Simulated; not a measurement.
# VSe2 monolayer (2H): vibrational entropy S against temperature, fitted and tested on a withheld row

System: VSe2 monolayer (2H), 1 V and 2 Se in the cell. Cell as run: a = 3.340, b = 3.340, c = 30.460 Å, angles 90.0, 90.0, 120.0°, 3 atoms. From the study “VSe2 monolayer (2H): phonons and vibrational spectra”.

Method: DFT PBE, scalar-relativistic, plane waves, PAW. Settings shared by all rows: cutoff 420 eV, 12×12×1 k-mesh, 6×6×1 q-mesh, Gaussian occupations, smearing width 0.01 eV, collinear spin, starting moments 1.02 0 0 μB. The run is spin-polarised, with a total moment of 1.00 μB a cell (absolute 1.31). Values taken over the cell's volume include its vacuum. The program's warnings: eigensolver not converged, magnetic order settling ended and phonon interpolation lacks dipole term. Without the field, the optical modes at Γ span 118 to 339 cm⁻¹. The ferromagnetic order comes from parallel starting moments and need not be the ground state. In a sheet or slab the interpolated bending branch near Γ is rough, since the rotational sum rule isn't imposed. A phonon run warned that its eigensolver left some bands unconverged in a pass. The starting cell was built on a prototype and not taken from a measurement. These are harmonic frequencies at zero temperature: anharmonic shifts, linewidths and thermal expansion are left out.

Harmonic thermodynamic functions per atom, from the density of states. Interpolated from a 6×6×1 q mesh.

The table, with one value held back:

| temperature (K) | vibrational entropy S (J/mol-atom/K) |
| --- | --- |
| 0 | 0.00 |
| 100 | 10.50 |
| 200 | 23.16 |
| 300 | 32.19 |
| 400 | 38.96 |
| 500 | 44.34 |
| 600 | ? |
| 700 | 52.56 |
| 800 | 55.85 |
| 900 | 58.75 |
| 1000 | 61.36 |

Q: What vibrational entropy S should the row at temperature = 600 K hold? Fit a suitable law to the other rows.

**Law.** At high temperature the harmonic entropy is S = 3R [ln(T/θ₀) + 1] + b/T², with kθ₀ the geometric mean of ħω, so S − 3R ln T is a straight line in 1/T² (3R = 24.943 J/(mol K), T in K). Only rows from 300 K up are used. In symbols, S − 3R ln T = c0 + c1 (10⁴/T²), with vibrational entropy S in J/mol-atom/K.

**Fit.** Least squares on 7 rows: the means are 0.0388556 for 10⁴/T² and -110.692 for S − 3R ln T; the sums about the means are Sxx = 0.00819644 and Sxy = 0.0697395. So c1 = Sxy/Sxx = 8.5085 and c0 = -110.692 − c1 × 0.0388556 = -111.023.

| temperature (K) | 10⁴/T² | S − 3R ln T | computed | fit | computed − fit |
| --- | --- | --- | --- | --- | --- |
| 300 | 0.11111 | -110.0817 | 32.19 | 32.194 | -0.004 |
| 400 | 0.0625 | -110.4875 | 38.96 | 38.956 | 0.004 |
| 500 | 0.04 | -110.6735 | 44.34 | 44.331 | 0.009 |
| 700 | 0.020408 | -110.8462 | 52.56 | 52.557 | 0.003 |
| 800 | 0.015625 | -110.8869 | 55.85 | 55.847 | 0.003 |
| 900 | 0.012346 | -110.9249 | 58.75 | 58.757 | -0.007 |
| 1000 | 0.01 | -110.9429 | 61.36 | 61.365 | -0.005 |

The intercept is 3R (1 − ln θ₀), so θ₀ = exp(1 − c0/3R) = 233 K, or 162 cm⁻¹.

**Prediction.** At temperature = 600 K, 10⁴/T² = 0.027778, the fit gives S − 3R ln T = -110.7867, so the law predicts 48.775 J/mol-atom/K. The computed value is 48.78 J/mol-atom/K, within one unit of its last digit of the prediction. The row lies between fitted rows, so this is an interpolation.

Measured cost: 16 min on 8 threads of Arm Neoverse V1, shared host (DFPT phonons, PBE, spin-polarised, VSe2, 3 atoms, k-mesh 12×12×1, cutoff 420 eV, q-mesh 6×6×1).

[Hosts, paths, dates, database ids (printed as entryN), source tags and the programs' standing remarks are cut or masked in the printed files.]
